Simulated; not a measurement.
**From PBE to G0W0: GeH/GeH (chair multilayer)**

How far does one-shot GW move the PBE gap of GeH/GeH (chair multilayer)?

Program: an electronic-structure code. Level of theory: PBE, then G0W0 on it, plane waves, PAW. Results are calculated unless marked as measured.

## Step 1: Starting point

The cell holds 8 atoms: 4 Ge and 4 H. Its edges and angles: a = 4.090 Å, b = 4.090 Å, c = 47.200 Å, α = 90.0°, β = 90.0°, γ = 120.0°. Regions: layer 1 (GeH), 4 atoms (2 Ge and 2 H); layer 2 (GeH), 4 atoms (2 Ge and 2 H). Vacuum lies along c.

The start is a generated structure, not a measured one. At the settings of the band run the largest force is still 0.05 eV/Å. The Coulomb interaction is cut off across the vacuum.

## Step 2: Relaxing the structure

A relaxation at this level of theory: leftover forces would pass straight into the levels.

This step: DFT, PBE-D3(BJ), plane waves, PAW; PAW set soft_1.

input.yaml reads:

```yaml
crystal:
  lattice:
    - [4.09, 0.0, 0.0]
    - [-2.045, 3.5420439015, 0.0]
    - [0.0, 0.0, 47.2]
  atoms:
    - { symbol: Ge, position: [0.3333333333, 0.6666666667, 0.4425847458] }
    - { symbol: Ge, position: [0.6666666667, 0.3333333333, 0.4269067796] }
    - { symbol: H, position: [0.3333333333, 0.6666666667, 0.4756355932] }
    - { symbol: H, position: [0.6666666667, 0.3333333333, 0.3938559322] }
    - { symbol: Ge, position: [0.3333333333, 0.6666666667, 0.5730932204] }
    - { symbol: Ge, position: [0.6666666667, 0.3333333333, 0.5574152542] }
    - { symbol: H, position: [0.3333333333, 0.6666666667, 0.6061440678] }
    - { symbol: H, position: [0.6666666667, 0.3333333333, 0.5243644068] }
  periodic: [true, true, false]
kpoints:
  mp_grid: { grid: [6, 6, 1] }
hamiltonian:
  xc: pbe
  dispersion: d3bj
  pseudopotentials: { kind: paw, paw: { folder: soft_1 } }
scf:
  occupations: { method: fermi_dirac, width: 0.02 }
relax:
  f_tol: 0.01
  max_steps: 100
  cell: {}
```

Command:

```console
> dft run input.yaml --threads 4 --pin off --max-ram 17510MiB --backend cpu --events-out ev --progress --plain --runs-dir out
```

Numbers of over 12 decimals in the logs are rounded to 6 here.

The log of the run:

```text
Engine: dft, x86_64-unknown-linux-gnu
Pseudopotentials: kind: paw
Pseudopotential: Ge, paw, valence charge 14, recommended cutoff 420 eV (normal), soft_1/Ge.paw
Pseudopotential: H, paw, valence charge 1, recommended cutoff 420 eV (normal), soft_1/H.paw
Functional definition: PBE
  parameter kappa = 0.804
  parameter beta = 0.066725
  exchange = pbe_x(kappa = kappa, mu = beta*pi^2/3)
  correlation = pbe_c(beta = beta)
Crystal: 8 atoms, lattice volume = 683.784 Å³
Basis set: ecut = 420 eV, 13273 PW (Γ), exchange–correlation on 60×60×640 points (8 copies of the dense FFT grid, shifted against one another)
Bands: 38, of which v1, the nominal top of the filled ones, is band 30 counted from 1 (29 counted from 0)
Symmetry: 12 space group operations
Space group: P-3m1 (ITA 164), of the structure as read, at distance tolerance 8.8e-5 Å
k-points: 7 of 36
Non-local potential: Ge, projectors of the file, l = 0: 2, l = 1: 2, l = 2: 3, l = 3: 1
Non-local potential: H, projectors of the file, l = 0: 2, l = 1: 1
PAW form: soft (Blöchl's): semilocal exchange-correlation on the pseudo side does not see the compensation charge
PAW one-centre angular grid: Ge, 590 points (default); XC on 64 Gauss nodes
PAW one-centre angular grid: H, 110 points (default); XC on 64 Gauss nodes
Initial density: superposition of atomic densities (neutral atoms: chi_scale 0, normalization atom)
Initial wavefunctions: pseudopotential atomic-orbital guess
Functional: x = pbe(κ = 0.804, μ = 0.219515), c = pbe(β = 0.066725)
SCF iter   1: F=—  HF=-17244.332098 eV  |F-HF|=—  |Δ(HF+E_count)|=         —  Δρ=2.49e-2  dr2=3.56e0  ethr=3.10e-3  ⟨swp⟩=11.6  Hψ=1368  notcnv=0
preconditioner: auto → Resta (q_TF=auto, 1.819 Å⁻¹)  ε∞=1.5  [insulator: Δε(μ)=0.932 eV  Ē_g=9.439 eV  σ=0.020 eV  W_gap=1.00  n_scr=68 (ndim 8)  ℏωp=6.4 eV  f_vac=0.740  D(μ)=0.00/eV (n_scr^D=0)  ε∞_Penn≈1.5  vacuum switching on, ρ_ref=6.5e-3 e/Å³]
SCF iter   2: F=—  HF=-17243.502321 eV  |F-HF|=—  |Δ(HF+E_count)|=   8.30e-1  Δρ=1.05e-2  dr2=6.76e-1  ethr=3.10e-3  ⟨swp⟩=3.4  Hψ=438  notcnv=0  defer=15
SCF iter   3: F=—  HF=-17243.339454 eV  |F-HF|=—  |Δ(HF+E_count)|=   1.63e-1  Δρ=1.26e-3  dr2=9.78e-3  ethr=1.13e-3  ⟨swp⟩=4.1  Hψ=424  notcnv=0  defer=15
SCF iter   4: F=—  HF=-17243.337434 eV  |F-HF|=—  |Δ(HF+E_count)|=   2.02e-3  Δρ=5.02e-4  dr2=2.86e-3  ethr=1.63e-5  ⟨swp⟩=5.0  Hψ=638  notcnv=0  defer=15
SCF iter   5: F=—  HF=-17243.337687 eV  |F-HF|=—  |Δ(HF+E_count)|=   2.53e-4  Δρ=2.50e-4  dr2=1.74e-3  ethr=4.77e-6  ⟨swp⟩=4.1  Hψ=564  notcnv=0  defer=15
SCF iter   6: F=—  HF=-17243.337543 eV  |F-HF|=—  |Δ(HF+E_count)|=   1.44e-4  Δρ=1.03e-4  dr2=2.11e-4  ethr=2.89e-6  ⟨swp⟩=1.9  Hψ=282  notcnv=0  defer=15
SCF iter   7: F=—  HF=-17243.337517 eV  |F-HF|=—  |Δ(HF+E_count)|=   2.59e-5  Δρ=3.27e-5  dr2=2.05e-5  ethr=3.52e-7  ⟨swp⟩=3.1  Hψ=513  notcnv=0  defer=15
SCF iter   8: F=—  HF=-17243.337542 eV  |F-HF|=—  |Δ(HF+E_count)|=   2.45e-5  Δρ=5.63e-6  dr2=4.34e-7  ethr=3.42e-8  ⟨swp⟩=2.3  Hψ=336  notcnv=0  defer=15
SCF iter   9: F=-17243.337542 eV  HF=-17243.337542 eV  |F-HF|=1.89e-8  |Δ(HF+E_count)|=   2.80e-7  Δρ=1.45e-6  dr2=2.21e-8  ethr=1.67e-10  ⟨swp⟩=6.1  Hψ=1195  notcnv=0
SCF 1 converged in 9 iterations: F = -17243.337542 eV  dr2 = 2.21e-8
  greatest PAW one-centre occupation: 0.998 electrons in one spin orbital (limit 2), on the Ge atom at site 5 (counted from 0), in its partial waves of l = 2
relax step   1: F+E_penalty+E_count = -17243.33754194 eV  Δ(F+E_penalty+E_count) = +0.000e0 eV  max|allowed force component| = 1.334e-1 eV/Å  Δτ_max = 0.0000 Å  P = -1.536 N/m  Ω = 683.784 Å³  fix = [c, alpha, beta]  reactions: c +0.000 N/m  (9 SCF iters, dr2 threshold 1.00e-7 eV, accepted)
[... from here on, the SCF cycles and remarks between the steps are left out ...]
relax step   2: F+E_penalty+E_count = -17243.37254544 eV  Δ(F+E_penalty+E_count) = -3.500e-2 eV  max|allowed force component| = 4.704e-2 eV/Å  Δτ_max = 0.1500 Å  P = -0.560 N/m  Ω = 673.471 Å³  energy of the carried Pulay correction = +9.141e-4 eV  fix = [c, alpha, beta]  reactions: c -0.000 N/m  (7 SCF iters, dr2 threshold 8.00e-7 eV, accepted)
relax step   3: F+E_penalty+E_count = -17243.39870596 eV  Δ(F+E_penalty+E_count) = -2.616e-2 eV  max|allowed force component| = 9.878e-2 eV/Å  Δτ_max = 0.1951 Å  P = +0.173 N/m  Ω = 663.875 Å³  energy of the carried Pulay correction = +1.777e-3 eV  fix = [c, alpha, beta]  reactions: c +0.000 N/m  (7 SCF iters, dr2 threshold 1.96e-7 eV, accepted)
relax step   4: F+E_penalty+E_count = -17243.41961021 eV  Δ(F+E_penalty+E_count) = -2.090e-2 eV  max|allowed force component| = 6.369e-2 eV/Å  Δτ_max = 0.1956 Å  P = +0.492 N/m  Ω = 663.969 Å³  energy of the carried Pulay correction = +1.769e-3 eV  fix = [c, alpha, beta]  reactions: c +0.000 N/m  (7 SCF iters, dr2 threshold 6.10e-7 eV, accepted)
relax step   5: F+E_penalty+E_count = -17243.42670365 eV  Δ(F+E_penalty+E_count) = -7.093e-3 eV  max|allowed force component| = 3.990e-2 eV/Å  Δτ_max = 0.1941 Å  P = +0.361 N/m  Ω = 665.462 Å³  energy of the carried Pulay correction = +1.634e-3 eV  fix = [c, alpha, beta]  reactions: c +0.000 N/m  (7 SCF iters, dr2 threshold 2.53e-7 eV, accepted)
relax step   6: F+E_penalty+E_count = -17243.42824118 eV  Δ(F+E_penalty+E_count) = -1.538e-3 eV  max|allowed force component| = 1.276e-2 eV/Å  Δτ_max = 0.0628 Å  P = -0.057 N/m  Ω = 670.244 Å³  energy of the carried Pulay correction = +1.203e-3 eV  fix = [c, alpha, beta]  reactions: c -0.000 N/m  (7 SCF iters, dr2 threshold 9.95e-8 eV, accepted)
relax step   7: F+E_penalty+E_count = -17243.42854828 eV  Δ(F+E_penalty+E_count) = -3.071e-4 eV  max|allowed force component| = 1.021e-3 eV/Å  Δτ_max = 0.0158 Å  P = +0.000 N/m  Ω = 669.435 Å³  energy of the carried Pulay correction = +1.276e-3 eV  fix = [c, alpha, beta]  reactions: c +0.000 N/m  (7 SCF iters, dr2 threshold 1.02e-8 eV, accepted)
relax step   8: F+E_penalty+E_count = -17243.42740174 eV  Δ(F+E_penalty+E_count) = +1.147e-3 eV  max|allowed force component| = 7.590e-4 eV/Å  Δτ_max = 0.0000 Å  P = -0.008 N/m  Ω = 669.435 Å³  fix = [c, alpha, beta]  reactions: c -0.000 N/m  stress off target by 8.19e-3 N/m on what of the cell is left free  SCF on the basis re-selected at this cell (its energy is not comparable with the rows above)  (6 SCF iters)
basis re-selected at this cell: Δ(F+E_penalty+E_count) = +1.147e-3 eV, ΔP = -0.009 N/m vs the last step (what re-selecting the basis moved, of the pressure what is left beyond the Pulay correction that the steps carried, after the strain that the cell walked since its last selection, with what the two solves' SCF thresholds leave and, on support functions, any second-order correction that the steps lacked; it is no m [...]
SCF converged after 6 iterations
Free energy (F): -17243.427402 eV
Harris-Foulkes:  -17243.427402 eV  (|F-HF|=1.24e-10)
Internal energy: -17243.427402 eV  (E = F + TS)
E sigma→0 (E₀):  -17243.427402 eV
Fermi energy:    -4.394766 eV
--- Per-component energies (eV) ---
  E_band       = -1346.824838
  E_kinetic    = 422.012858
  E_local      = -214670.378637  (includes V_loc(G=0)·N_el)
  E_nonlocal   = 876.604224
  E_hartree    = 106752.016874
  E_xc         = -319.696418
  E_vxc        = -303.074212  (∫ρ·V_xc dr)
  E_paw        = -8059.665051  (= ΣΔE_a)
  E_vpaw       = -1176.019539  (= ΣTr[D̂ρ^β])
  E_aug_tail   = -0.003651  (compensation charges beyond the density's cutoff)
  E_ewald      = 97756.545751
  E_disp       = -0.863353  (pairwise vdW)
  E_smearing   = -0.000000  (= −TS)
  E_closure    = -0.000000  (closes the sum)
  Σ components = -17243.427402   (vs F -17243.427402, Δ=0.00e0)
--- Forces (eV/Å), atoms counted from 1 ---
  atom   1  Ge     0.00000000    -0.00000000     0.00075901
  atom   2  Ge     0.00000000     0.00000000     0.00007683
  atom   3  H     -0.00000000     0.00000000     0.00069905
  atom   4  H      0.00000000    -0.00000000    -0.00050709
  atom   5  Ge    -0.00000000    -0.00000000    -0.00007683
  atom   6  Ge     0.00000000     0.00000000    -0.00075901
  atom   7  H     -0.00000000     0.00000000     0.00050709
  atom   8  H     -0.00000000    -0.00000000    -0.00069905
  max |Σ_I F_I| component: 1.39e-17 eV/Å
--- 2D stress c σ (N/m, compression-positive) ---
       -0.008188       0.000000       0.000000
        0.000000      -0.008188       0.000000
        0.000000       0.000000      -0.000000
  P = ½ c Tr σ = -0.0082 N/m
--- Relaxed structure (7 steps of the walk, 7 accepted, 1 SCFs on fresh bases) ---
  F+E_penalty+E_count = -17243.42740174 eV   max|allowed force component| = 7.590e-4 eV/Å   (the final SCF, on the basis selected at the relaxed cell)
  cell:  # Å, volume = 669.4347 Å³
    - [4.046857, 0, 0]
    - [-2.023428, 3.504681, 0]
    - [0, 0, 47.2]
  atoms:
    - { symbol: Ge, position: [0.333333, 0.666667, 0.456446] }
    - { symbol: Ge, position: [0.666667, 0.333333, 0.440875] }
    - { symbol: H, position: [0.333333, 0.666667, 0.489213] }
    - { symbol: H, position: [0.666667, 0.333333, 0.408030] }
    - { symbol: Ge, position: [0.333333, 0.666667, 0.559125] }
    - { symbol: Ge, position: [0.666667, 0.333333, 0.543554] }
    - { symbol: H, position: [0.333333, 0.666667, 0.591970] }
    - { symbol: H, position: [0.666667, 0.333333, 0.510787] }
```

The job ended after 9.6 s (4 threads of AMD EPYC 9R45, shared host; peak memory 1.2 GiB; 36 s of CPU time).

Relaxation path:

```csv
step,energy less that of the first step (eV),largest force component (eV/Å),volume (Å³)
1,0.0000,0.1334,683.78
2,-0.0350,0.0470,673.47
3,-0.0612,0.0988,663.87
4,-0.0821,0.0637,663.97
5,-0.0892,0.0399,665.46
6,-0.0907,0.0128,670.24
7,-0.0910,0.0010,669.43
8*,-0.0899,0.0008,669.43
```

Relaxation steps marked * repeat the geometry before them on a plane-wave basis chosen anew for their cell, so energy and pressure can jump there.

Forces are held to the 12 operations that the run works with; a distortion that breaks them can't arise in this run.

```csv
cell as run,before,after,change
a (Å),4.090,4.047,-1.1 %
b (Å),4.090,4.047,-1.1 %
```

The atoms that moved most (Å, along periodic axes as changes of fractional coordinates times the final cell, across vacuum about the mean position):

```csv
atom,dx,dy,dz,length
H7,0.000,0.000,-0.669,0.669
H4,0.000,0.000,0.669,0.669
Ge2,0.000,0.000,0.659,0.659
Ge5,0.000,0.000,-0.659,0.659
Ge1,0.000,0.000,0.654,0.654
Ge6,0.000,0.000,-0.654,0.654
H8,0.000,0.000,-0.641,0.641
H3,0.000,0.000,0.641,0.641
```

## Step 3: Bands along the symmetry lines

The cheap functional maps the bands first; the places of the edges decide which points the dearer methods must see.

This step: DFT, PBE, plane waves, PAW; PAW set soft_1.

The cell differs from the one that the last finished run ended in (c 47.200 → 40.600 Å).

input.yaml reads:

```yaml
crystal:
  lattice:
    - [4.0468565265, 0.0, 0.0]
    - [-2.0234282633, 3.5046805574, 0.0]
    - [0.0, 0.0, 40.6]
  atoms:
    - { symbol: Ge, position: [0.3333333333, 0.6666666667, 0.4493656809] }
    - { symbol: Ge, position: [0.6666666667, 0.3333333333, 0.4312639235] }
    - { symbol: H, position: [0.3333333333, 0.6666666667, 0.4874590013] }
    - { symbol: H, position: [0.6666666667, 0.3333333333, 0.3930794254] }
    - { symbol: Ge, position: [0.3333333333, 0.6666666667, 0.5687360765] }
    - { symbol: Ge, position: [0.6666666667, 0.3333333333, 0.5506343191] }
    - { symbol: H, position: [0.3333333333, 0.6666666667, 0.6069205746] }
    - { symbol: H, position: [0.6666666667, 0.3333333333, 0.5125409987] }
  periodic: [true, true, false]
kpoints:
  mp_grid: { grid: [6, 6, 1] }
  band_path:
    path:
      - [0, 0, 0]
      - [0.5, 0, 0]
      - [0.3333333333333, 0.3333333333333, 0]
      - [0, 0, 0]
    npoints: 10
hamiltonian:
  xc: pbe
  pseudopotentials: { kind: paw, paw: { folder: soft_1 } }
scf:
  occupations: { method: fermi_dirac, width: 0.02 }
  n_extra_bands: 6
output:
  eigenvalues: true
  forces: true
  stress: true
  write_density: true
  write_potential: true
  elf: true
  volumetric_format: npy
```

The log of the run:

```text
[...]
Crystal: 8 atoms, lattice volume = 575.827 Å³
Basis set: ecut = 420 eV, 11295 PW (Γ), exchange–correlation on 60×60×576 points (8 copies of the dense FFT grid, shifted against one another)
Bands: 36, of which v1, the nominal top of the filled ones, is band 30 counted from 1 (29 counted from 0)
Symmetry: 12 space group operations
[...]
k-points: 7 of 36
[...]
SCF iter   1: F=—  HF=-17243.507372 eV  |F-HF|=—  |Δ(HF+E_count)|=         —  Δρ=2.73e-2  dr2=3.52e0  ethr=3.10e-3  ⟨swp⟩=10.9  Hψ=1314  notcnv=0
[...]
SCF iter   9: F=-17242.563992 eV  HF=-17242.563992 eV  |F-HF|=1.38e-8  |Δ(HF+E_count)|=   2.34e-7  Δρ=1.22e-6  dr2=9.77e-9  ethr=1.67e-10  ⟨swp⟩=23.9  Hψ=2350  notcnv=0
SCF 1 converged in 9 iterations: F = -17242.563992 eV  dr2 = 9.77e-9
[...]
NSCF: frozen V_eff on 31 k-points
WARN: The output density's exchange-correlation potential varies sharply where the density is thin. Do not read a vacuum level from v_tot or v_xc, or from such a field of the output density. On a cell that repeats whose density bears no net charge and no dipole along the vacuum's axis use v_es (v_loc + v_h of the components); under efield.dipole_correction with no amplitude use v_es + v_field, which holds any externa [...]
SCF converged after 9 iterations
Free energy (F): -17242.563992 eV
[...]
Internal energy: -17242.563992 eV  (E = F + TS)
E sigma→0 (E₀):  -17242.563992 eV
Fermi energy:    -4.394776 eV
[...]
--- Forces (eV/Å), atoms counted from 1 ---
  atom   1  Ge    -0.00000000     0.00000000    -0.04964273
  atom   2  Ge     0.00000000    -0.00000000    -0.05114218
  atom   3  H      0.00000000    -0.00000000    -0.00839535
  atom   4  H     -0.00000000     0.00000000    -0.01419031
  atom   5  Ge    -0.00000000     0.00000000     0.05114218
  atom   6  Ge     0.00000000    -0.00000000     0.04964273
  atom   7  H      0.00000000    -0.00000000     0.01419031
  atom   8  H     -0.00000000     0.00000000     0.00839535
  max |Σ_I F_I| component: 6.94e-18 eV/Å
--- 2D stress c σ (N/m, compression-positive) ---
        1.026737       0.000000       0.000000
        0.000000       1.026737       0.000000
        0.000000       0.000000       0.000000
  P = ½ c Tr σ = 1.0267 N/m
--- Band table (eV; the first three rows and the last of 7) ---
  k-point 0: bands = [... 26 lower, -4.9403, -4.9403, -4.8865, -4.8865, -3.9183, -3.6350, -1.0468, -0.7842, ... 2 higher]
  k-point 1: bands = [... 26 lower, -6.9564, -6.5523, -5.4614, -5.4020, -2.5315, -2.3878, -1.0698 (-1.0698°), -0.7318 (-0.7318°), ... 2 higher]
  k-point 2: bands = [... 26 lower, -7.5799, -7.3531, -6.1815, -6.1179, -2.9527, -2.6774, -1.0485, -0.5975 (-0.5975°), ... 2 higher]
  k-point 6: bands = [... 26 lower, -8.2030, -8.1135, -7.7134, -7.7134, -1.1101, -0.9031, -0.9031, -0.0447, ... 2 higher]
  ° read free of the cell's end (the report's vacuum.weakly_bound_levels)
```

Elapsed: 2.9 s, on 4 threads; peak memory 1 GiB.

Numbers from this step:

- filled bands: 30
- gap: 0.9682 eV
- valence top at: Γ
- conduction bottom at: Γ
- least direct gap: 0.9682 eV
- cell height: 40.6 Å
- thickness between outer atoms: 8.682 Å
- ionisation potential (top face): 4.887 eV
- electron affinity (top face): 3.918 eV

The gap is direct, at Γ.

Electronic bands along the path, in eV, zero at the top of the highest nominally filled band:

```csv
point,band 27,band 28,band 29,band 30,band 31,band 32,band 33,band 34
Γ,-0.05,-0.05,0.00,0.00,0.97,1.25,3.84,4.10
halfway,-2.62,-2.14,-0.97,-0.91,2.16,2.41,3.90,4.50
M,-2.94,-2.69,-1.58,-1.51,1.86,1.94,3.61,4.01
halfway,-3.06,-2.72,-2.48,-2.44,3.34,3.48,3.96,4.12
K,-3.32,-3.23,-2.83,-2.83,3.78,3.98,3.98,4.84
halfway,-2.66,-2.33,-1.65,-1.54,3.62,3.67,3.80,3.88
Γ,-0.05,-0.05,0.00,0.00,0.97,1.25,3.84,4.10
```

Valence density in the ca plane at fractional y = 0.333, with atoms of Ge and H within 0.2 Å of it. It is the smooth field of the valence electrons, not physical close to the nuclei.

Ten steps, logarithmic in the rise over the least value, from '0' (0 e/Å³) to '9' (34 e/Å³), each cell a mean:
```
00000000000000000000000111100000000011111000
00000000000000000000111233210000011113321000
00000000000000000001222587310000122247841000
00000000000000000002332699410000133259962000
00000000000000000001222476310000122237741000
00000000000000000000011222110000001112221000
00000000000000000000000111100000000001111000
00000000000000000000000001100000000000111000
00000000000000000000000001100000000000010000
00000000000000000000000001100000000000010000
00000000000000000000000001100000000000111000
```
Columns run along c (16.0 Å, from fractional 0.22 to 0.61 of the cell), rows up along a (4.0 Å). Atoms in or near the plane, at fractional coordinates: Ge at (0.43, 0.67), H at (0.39, 0.67), Ge at (0.55, 0.67), H at (0.51, 0.67).

Electrostatic potential energy in the ca plane at fractional y = 0.333, with atoms of Ge and H within 0.2 Å of it. With pseudopotentials it is smooth inside the atoms' cores, unlike the true potential.

Values in eV, 6 rows by 16 columns, each cell a mean:
```
  0   0   0   0   0   0   0  -2 -12 -12  -2  -1  -3 -14 -10  -2
  0   0   0   0   0   0  -1 -17 -23 -23  -4  -3 -18 -24 -21  -2
  0   0   0   0   0   0  -1 -12 -22 -22  -3  -2 -12 -24 -19  -2
  0   0   0   0   0   0   0  -1  -8  -8  -2  -1  -2  -9  -7  -2
  0   0   0   0   0   0   0   0  -2  -6  -3  -1  -1  -3  -6  -3
  0   0   0   0   0   0   0  -1  -2  -5  -3  -1  -1  -3  -5  -2
```
Columns run along c (16.0 Å, from fractional 0.22 to 0.61 of the cell; values clipped at the 3rd and 97th percentile), rows up along a (4.0 Å). Atoms in or near the plane, at fractional coordinates: Ge at (0.43, 0.67), H at (0.39, 0.67), Ge at (0.55, 0.67), H at (0.51, 0.67).

[end of part 1 of 2]

[Paths, hosts, dates, memory and timing lines, banners, echoed tables and standing remarks are left out of the program output.]

[Logs are printed without paths, hosts, clocks, repeated set-up lines and the standing remarks that a program may print on its own settings, such as how far it seeks lower states.]

[Runs of the session that timed out or met a known fault of the program may be left out.]

[Cells called generated may have been cut or substituted from an entry of the Crystallography Open Database or the Materials Project.]

[Hosts, paths, dates, database ids (printed as entryN), source tags and the programs' standing remarks are cut or masked in the printed files.]
